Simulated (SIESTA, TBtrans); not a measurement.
## Transport through 3 atomic layers of Si(001) between NiSi2(001) leads (relaxed at zero bias, lead layers held)

Aim: how much does the transmission of 3 atomic layers of Si(001) between NiSi2(001) leads (relaxed at zero bias, lead layers held) hang on the level of theory, and what does each level cost? The current runs along the third cell vector; the first and last atoms are layers of the leads.

Program: SIESTA 5.4.2 and TBtrans 5.4.2. Level of theory: PBE, numerical atomic orbitals (DZP), PseudoDojo norm-conserving files converted to PSML; other levels are named step by step, in the first sound run; inputs show where later runs differ. Results are calculated unless marked as measured.

### Step 1. The structure

The cell holds 41 atoms: 12 Ni and 29 Si. Its edges and angles: a = 3.847 Å, b = 3.847 Å, c = 38.309 Å, α = 90.0°, β = 90.0°, γ = 90.0°. Regions: left electrode layer, 12 atoms (4 Ni and 8 Si); scattering region, 17 atoms (4 Ni and 13 Si); right electrode layer, 12 atoms (4 Ni and 8 Si). The structure's axis is c.

### Step 2. Relaxing the channel

The cell was put together by a script, and a conductance hangs on how the channel binds, so the channel relaxes first, in a cell of fixed length. The input lists the atoms that are held; the electrode layers are among them, since they must match the electrode run.

The input, RELAX.fdf:

```
SystemLabel RELAX
NumberOfAtoms 41
NumberOfSpecies 2
%block ChemicalSpeciesLabel
  1 28 Ni
  2 14 Si
%endblock ChemicalSpeciesLabel
LatticeConstant 1.0 Ang
%block LatticeVectors
  3.846661 0.000000 0.000000
  0.000000 3.846661 0.000000
  0.000000 0.000000 38.308500
%endblock LatticeVectors
AtomicCoordinatesFormat Ang
%block AtomicCoordinatesAndAtomicSpecies
  0.000000 0.000000 0.680000 1
  1.923330 0.000000 2.040000 2
  0.000000 1.923330 2.040000 2
  1.923330 1.923330 3.400000 1
  1.923330 0.000000 4.760000 2
  0.000000 1.923330 4.760000 2
  0.000000 0.000000 6.120000 1
  1.923330 0.000000 7.480000 2
  0.000000 1.923330 7.480000 2
  1.923330 1.923330 8.840000 1
  1.923330 0.000000 10.200000 2
  0.000000 1.923330 10.200000 2
  0.000000 0.000000 11.560000 1
  1.923330 0.000000 12.920000 2
  0.000000 1.923330 12.920000 2
  1.923330 1.923330 14.280000 1
  1.923330 0.000000 15.640000 2
  0.000000 1.923330 15.640000 2
  0.000000 0.000000 17.100000 2
  1.923330 0.000000 18.474250 2
  1.923330 1.923330 19.848500 2
  1.923330 0.000000 21.308500 2
  0.000000 1.923330 21.308500 2
  0.000000 0.000000 22.668500 1
  1.923330 0.000000 24.028500 2
  0.000000 1.923330 24.028500 2
  1.923330 1.923330 25.388500 1
  1.923330 0.000000 26.748500 2
  0.000000 1.923330 26.748500 2
  0.000000 0.000000 28.108500 1
  1.923330 0.000000 29.468500 2
  0.000000 1.923330 29.468500 2
  1.923330 1.923330 30.828500 1
  1.923330 0.000000 32.188500 2
  0.000000 1.923330 32.188500 2
  0.000000 0.000000 33.548500 1
  1.923330 0.000000 34.908500 2
  0.000000 1.923330 34.908500 2
  1.923330 1.923330 36.268500 1
  1.923330 0.000000 37.628500 2
  0.000000 1.923330 37.628500 2
%endblock AtomicCoordinatesAndAtomicSpecies
XC.Functional GGA
XC.Authors PBE
PAO.BasisSize DZP
PAO.EnergyShift 0.01 Ry
PAO.SplitNorm 0.15
Mesh.Cutoff 200 Ry
ElectronicTemperature 1200 K
Spin non-polarized
MaxSCFIterations 100
SCF.MustConverge false
SCF.DM.Tolerance 0.001
SCF.H.Tolerance 0.01 eV
SCF.Mixer.Method Pulay
SCF.Mixer.Weight 0.1
SCF.Mixer.History 8
WriteMullikenPop 1
%block kgrid.MonkhorstPack
  4 0 0 0.0
  0 4 0 0.0
  0 0 1 0.0
%endblock kgrid.MonkhorstPack
Diag.ParallelOverK true
MD.TypeOfRun Broyden
MD.Steps 14
MD.MaxForceTol 0.1 eV/Ang
MD.MaxDispl 0.15 Ang
Geometry.Must.Converge false
WriteForces true
WriteMDXmol true
%block Geometry.Constraints
  atom [1 -- 12]
  atom [30 -- 41]
%endblock Geometry.Constraints
```

Command:

```bash
> OMP_NUM_THREADS=1 mpirun -n 4 siesta RELAX.fdf > relax.out
```

Output:

```text
[set-up: chosen lines alone; mixer, timer, moment and ruler lines and repeats of a warning are left out throughout]
                           *  WELCOME TO SIESTA  *
reinit: Reading from file RELAX.fdf
reinit: System Label: RELAX
Semicore shell(s) with  8 electrons included in the valence for Ni
%block PAO.Basis                 # Define Basis set
# WARNING: This information might be incomplete!
Ni                    5                    # Species label, number of l-shells
 n=3   0   1                         # n, l, Nzeta
   2.208
   1.000
 n=4   0   2                         # n, l, Nzeta
   6.167      4.453
   1.000      1.000
 n=3   1   1                         # n, l, Nzeta
   2.442
   1.000
 n=4   1   1                         # n, l, Nzeta
   6.167
   1.000
 n=3   2   2                         # n, l, Nzeta
   3.774      2.322
   1.000      1.000
Si                    2                    # Species label, number of l-shells
 n=3   0   2                         # n, l, Nzeta
   5.392      3.847
   1.000      1.000
 n=3   1   2 P   1                   # n, l, Nzeta, Polarization, NzetaPol
   6.844      4.952
   1.000      1.000
%endblock PAO.Basis
siesta: System type = bulk
initatomlists: Number of atoms, orbitals, and projectors:     41   605   738
redata: Spin configuration                          = none
redata: Mesh Cutoff                                 =   200.0000 Ry
redata: Max. number of SCF Iter                     =      100
Total number of electrons:   332.000000
siesta: k-grid: Number of k-points = 11
  [ 1 -- 12 ]
  [ 30 -- 41 ]
                        Begin Broyden opt. move =      0
Attempting to read DM from file... Failed...
InitMesh: MESH = 36 x 36 x 360 = 466560
InitMesh: Mesh cutoff (required, used) =   200.000   242.069 Ry
[...]
iscf     Eharris(eV)        E_KS(eV)     FreeEng(eV)     dDmax    Ef(eV) dHmax(eV)
   scf:    1   -56347.198625   -57580.054877   -57580.417154  1.709953 -2.578874 98.259902
   scf:    2    71006.183945   -16230.009848   -16230.877998  1.861640 -3.628806**********
   scf:    3   -57482.971837   -57849.969418   -57850.375186  1.950075 -3.762203 64.228065
   scf:    4   -58014.366278   -58095.502971   -58095.902845  0.321423 -3.610381 21.472526
   scf:    5   -58111.991007   -58116.430277   -58116.826921  0.079382 -3.679242 11.912921
   scf:    6   -58119.582565   -58119.503741   -58119.886538  0.027152 -3.725199  2.385187
   scf:    7   -58119.933037   -58119.782883   -58120.165840  0.013199 -3.744648  1.019354
   scf:    8   -58119.890291   -58119.852379   -58120.235640  0.009867 -3.751566  1.434778
   scf:    9   -58119.929116   -58119.903499   -58120.286786  0.004045 -3.753848  0.480154
   scf:   10   -58120.166108   -58120.038149   -58120.421907  0.019131 -3.762491  0.387522
   scf:   11   -58120.273502   -58120.166506   -58120.550986  0.034988 -3.774878  0.193757
   scf:   12   -58120.176465   -58120.172305   -58120.557146  0.006896 -3.778429  0.134902
[... 47 or more further cycles, with the geometry moves between them ...]
   scf:   13   -58120.323042   -58120.323053   -58120.710683  0.000226 -3.780840  0.007867
SCF Convergence by DM+H criterion
max |DM_out - DM_in|         :     0.0002256209
max |H_out - H_in|      (eV) :     0.0078673119
SCF cycle converged after 13 iterations
[...]
siesta: E_KS(eV) =           -58120.3231
[...]
Max    0.107741    constrained
[...]
Begin Broyden opt. move =      4
[...]
InitMesh: MESH = 36 x 36 x 360 = 466560
InitMesh: Mesh cutoff (required, used) =   200.000   242.069 Ry
[...]
iscf     Eharris(eV)        E_KS(eV)     FreeEng(eV)     dDmax    Ef(eV) dHmax(eV)
   scf:    1   -58112.984323   -58117.896179   -58118.278734  0.009404 -3.788661 12.169664
   scf:    2   223078.708438    35474.297787    35473.548803  2.642953 -4.095892**********
   scf:    3   -58539.969828   -58118.248209   -58118.657821  2.650639 -3.787918  6.979995
   scf:    4   -58119.404507   -58119.928530   -58120.316434  0.018482 -3.785717  4.948510
   scf:    5   -58120.173360   -58120.191549   -58120.578211  0.004537 -3.785387  2.479331
   scf:    6   -58120.294838   -58120.248963   -58120.635826  0.001510 -3.784419  1.909142
   scf:    7   -58120.286622   -58120.268494   -58120.655426  0.000417 -3.784013  1.650660
   scf:    8   -58120.320108   -58120.296591   -58120.683642  0.000771 -3.783237  1.189331
   scf:    9   -58120.323294   -58120.311130   -58120.698281  0.000535 -3.782666  0.856022
   scf:   10   -58120.324495   -58120.326313   -58120.713814  0.001400 -3.781064  0.044952
   scf:   11   -58120.326394   -58120.326378   -58120.713858  0.000056 -3.781160  0.004440
SCF Convergence by DM+H criterion
max |DM_out - DM_in|         :     0.0000559781
max |H_out - H_in|      (eV) :     0.0044401682
SCF cycle converged after 11 iterations
[...]
siesta: E_KS(eV) =           -58120.3264
[...]
Max    0.090317    constrained
[...]
outcoor: Relaxed atomic coordinates (Ang):
[...]
siesta: Final energy (eV):
siesta:  Band Struct. =   -9609.158354
siesta:       Kinetic =   27054.656870
siesta:       Hartree =   41205.492928
siesta:         Edftu =       0.000000
siesta:       Eso     =       0.000000
siesta:    Ext. field =       0.000000
siesta:         Exch. =   -7727.919860
siesta:         Corr. =    -524.375028
siesta:     Bulk bias =       0.000000
siesta:   Exch.-corr. =   -8252.294888
siesta:  Ion-electron = -110499.908130
siesta:       Ion-ion =   -7628.273157
siesta:       Ekinion =       0.000000
siesta: D3 dispersion =       0.000000
siesta:         Total =  -58120.326378
siesta:         Fermi =      -3.781160
[...]
WARNING: BASIS_ENTHALPY and BASIS_HARRIS_ENTHALPY files are deprecated. They will be removed in future releases.
[...]
Job completed
Job completed
```

Run time: 5.8 min. Hardware: 4 MPI ranks of Arm Neoverse V1, shared host; peak memory 1.5 GiB.

Relaxation path:

```
step  energy less that of the first step (eV)
   1                                   0.0000
   2                                  -0.0531
   3                                  -0.1274
   4                                  -0.1489
```

The atoms that moved most (Å):

```
atom     dx     dy      dz  length
Si17  0.000  0.000  -0.116   0.116
Si22  0.000  0.000   0.116   0.116
Si18  0.000  0.000   0.040   0.040
Si23  0.000  0.000  -0.040   0.040
Si25  0.000  0.000   0.027   0.027
Si14  0.000  0.000  -0.027   0.027
Si19  0.000  0.000   0.020   0.020
Si21  0.000  0.000  -0.020   0.020
```

Numbers from this step:

| Property | Result |
| --- | --- |
| free energy | -58120.7139 eV |
| Fermi energy | -3.781 eV |
| orbitals | 605 |
| largest force component on a free atom | 0.09032 eV/Å |
| geometry steps | 5 |

The path lists 4 of the run's 5 geometries; the energy of the last one is missing from the table. From the first geometry to the last the energy changes by -0.152 eV.

### Step 3. The electrode

This step: PBE, numerical atomic orbitals (DZP), PseudoDojo norm-conserving files converted to PSML; periodic bulk run (SIESTA 5.4.2).

System of this step: principal layer of the lead. The cell holds 12 atoms: 4 Ni and 8 Si. Its edges and angles: a = 3.847 Å, b = 3.847 Å, c = 10.880 Å, α = 90.0°, β = 90.0°, γ = 90.0°. The structure's axis is c.

The half-infinite leads enter through self-energies, which come from the Hamiltonian of one bulk principal layer. This run also gives the lead's Fermi level, to which the junction is matched.

The input, ELEC.fdf:

```
SystemLabel ELEC
NumberOfAtoms 12
NumberOfSpecies 2
%block ChemicalSpeciesLabel
  1 28 Ni
  2 14 Si
%endblock ChemicalSpeciesLabel
LatticeConstant 1.0 Ang
%block LatticeVectors
  3.846661 0.000000 0.000000
  0.000000 3.846661 0.000000
  0.000000 0.000000 10.880000
%endblock LatticeVectors
AtomicCoordinatesFormat Ang
%block AtomicCoordinatesAndAtomicSpecies
  0.000000 0.000000 0.680000 1
  1.923330 0.000000 2.040000 2
  0.000000 1.923330 2.040000 2
  1.923330 1.923330 3.400000 1
  1.923330 0.000000 4.760000 2
  0.000000 1.923330 4.760000 2
  0.000000 0.000000 6.120000 1
  1.923330 0.000000 7.480000 2
  0.000000 1.923330 7.480000 2
  1.923330 1.923330 8.840000 1
  1.923330 0.000000 10.200000 2
  0.000000 1.923330 10.200000 2
%endblock AtomicCoordinatesAndAtomicSpecies
XC.Functional GGA
XC.Authors PBE
PAO.BasisSize DZP
PAO.EnergyShift 0.01 Ry
PAO.SplitNorm 0.15
Mesh.Cutoff 300 Ry
ElectronicTemperature 300 K
Spin non-polarized
MaxSCFIterations 200
SCF.MustConverge true
SCF.DM.Tolerance 0.0001
SCF.H.Tolerance 0.001 eV
SCF.Mixer.Method Pulay
SCF.Mixer.Weight 0.05
SCF.Mixer.History 10
WriteMullikenPop 1
%block kgrid.MonkhorstPack
  8 0 0 0.0
  0 8 0 0.0
  0 0 10 0.0
%endblock kgrid.MonkhorstPack
Diag.ParallelOverK true
TS.HS.Save true
TS.DE.Save true
```

Command:

```bash
> OMP_NUM_THREADS=1 mpirun -n 4 siesta ELEC.fdf > periodic.lead.out
```

Output:

```text
[set-up: chosen lines alone; mixer, timer, moment and ruler lines and repeats of a warning are left out throughout]
                           *  WELCOME TO SIESTA  *
reinit: Reading from file ELEC.fdf
reinit: System Label: ELEC
Semicore shell(s) with  8 electrons included in the valence for Ni
%block PAO.Basis                 # Define Basis set
# WARNING: This information might be incomplete!
Ni                    5                    # Species label, number of l-shells
 n=3   0   1                         # n, l, Nzeta
   2.208
   1.000
 n=4   0   2                         # n, l, Nzeta
   6.167      4.453
   1.000      1.000
 n=3   1   1                         # n, l, Nzeta
   2.442
   1.000
 n=4   1   1                         # n, l, Nzeta
   6.167
   1.000
 n=3   2   2                         # n, l, Nzeta
   3.774      2.322
   1.000      1.000
Si                    2                    # Species label, number of l-shells
 n=3   0   2                         # n, l, Nzeta
   5.392      3.847
   1.000      1.000
 n=3   1   2 P   1                   # n, l, Nzeta, Polarization, NzetaPol
   6.844      4.952
   1.000      1.000
%endblock PAO.Basis
siesta: System type = bulk
initatomlists: Number of atoms, orbitals, and projectors:     12   180   216
redata: Spin configuration                          = none
redata: Mesh Cutoff                                 =   300.0000 Ry
redata: Max. number of SCF Iter                     =      200
Total number of electrons:   104.000000
siesta: k-grid: Number of k-points = 360
Attempting to read DM from file... Failed...
InitMesh: MESH = 48 x 48 x 120 = 276480
InitMesh: Mesh cutoff (required, used) =   300.000   336.207 Ry
[...]
iscf     Eharris(eV)        E_KS(eV)     FreeEng(eV)     dDmax    Ef(eV) dHmax(eV)
   scf:    1   -18776.787961   -19062.404570   -19062.408566  1.594863 -2.193035 38.087228
   scf:    2   -19206.601953   -19144.824818   -19144.829994  0.200160 -2.546820 21.699972
   scf:    3   -19192.461924   -19181.988329   -19181.996580  0.188252 -3.580093  2.676220
   scf:    4   -19171.288802   -19179.155459   -19179.161689  0.094668 -3.903076  6.006114
   scf:    5   -19183.949341   -19182.151207   -19182.159273  0.053132 -3.775072  2.206729
   scf:    6   -19182.111905   -19182.498151   -19182.507040  0.020708 -3.658124  0.939340
   scf:    7   -19181.458548   -19182.270516   -19182.278719  0.018100 -3.761577  1.890359
   scf:    8   -19182.614906   -19182.573934   -19182.582478  0.012576 -3.691034  0.006246
   scf:    9   -19182.572880   -19182.573544   -19182.582098  0.000415 -3.688796  0.067383
   scf:   10   -19182.573803   -19182.573921   -19182.582462  0.000557 -3.691903  0.015066
mix: Pulay -- inversion failed, > SVD [rank/size] 5 / 9
   scf:   11   -19182.573930   -19182.573937   -19182.582481  0.000116 -3.691266  0.002415
   scf:   12   -19182.573934   -19182.573937   -19182.582480  0.000044 -3.691519  0.004397
   scf:   13   -19182.573937   -19182.573938   -19182.582481  0.000032 -3.691347  0.000282
SCF Convergence by DM+H criterion
max |DM_out - DM_in|         :     0.0000316337
max |H_out - H_in|      (eV) :     0.0002824693
SCF cycle converged after 13 iterations
[...]
siesta: E_KS(eV) =           -19182.5739
[...]
Max    0.000005    constrained
[...]
siesta: Final energy (eV):
siesta:  Band Struct. =   -3128.736290
siesta:       Kinetic =    8946.082730
siesta:       Hartree =    7854.709897
siesta:         Edftu =       0.000000
siesta:       Eso     =       0.000000
siesta:    Ext. field =       0.000000
siesta:         Exch. =   -2513.756428
siesta:         Corr. =    -165.697235
siesta:     Bulk bias =       0.000000
siesta:   Exch.-corr. =   -2679.453663
siesta:  Ion-electron =  -25000.911896
siesta:       Ion-ion =   -8303.001007
siesta:       Ekinion =       0.000000
siesta: D3 dispersion =       0.000000
siesta:         Total =  -19182.573938
siesta:         Fermi =      -3.691347
[...]
WARNING: BASIS_ENTHALPY and BASIS_HARRIS_ENTHALPY files are deprecated. They will be removed in future releases.
[...]
Mulliken Atomic Populations:
Atom #   charge [q] valence [e]  Species
     1     0.340404   17.659596  Ni
     2    -0.170202    4.170202  Si
     3    -0.170202    4.170202  Si
     4     0.340404   17.659596  Ni
     5    -0.170202    4.170202  Si
     6    -0.170202    4.170202  Si
     7     0.340404   17.659596  Ni
     8    -0.170202    4.170202  Si
     9    -0.170202    4.170202  Si
    10     0.340404   17.659596  Ni
    11    -0.170202    4.170202  Si
    12    -0.170202    4.170202  Si
--------------------
 Total     0.000000
[...]
Job completed
Job completed
```

Elapsed: 58 s, on 4 MPI ranks; peak memory 0.95 GiB.

Numbers from this step:

* free energy: -19182.5825 eV
* Fermi energy: -3.691 eV
* orbitals: 180
* largest coupling past the next principal layer: 0 eV

SIESTA lists orbital radii in bohr. The longest on the lead's atoms, 6.84 bohr, is 3.62 Å, so two such orbitals overlap up to 7.24 Å; the nearest atoms of layers two apart are 12.39 Å apart. The projectors of the pseudopotentials let the Hamiltonian reach a little farther than the overlap.

A principal layer may touch only the next one. The stored Hamiltonian has no element past the next layer.

(Part 1 of 3 ends here.)

[Logs are printed without paths, hosts, clocks, repeated set-up lines and the standing remarks that a program may print on its own settings, such as how far it seeks lower states.]

[Hosts, paths, dates, database ids (printed as entryN), source tags and the programs' standing remarks are cut or masked in the printed files.]

[The hand estimate by Mott's formula is printed only where it lies within 25 % of the full integral.]
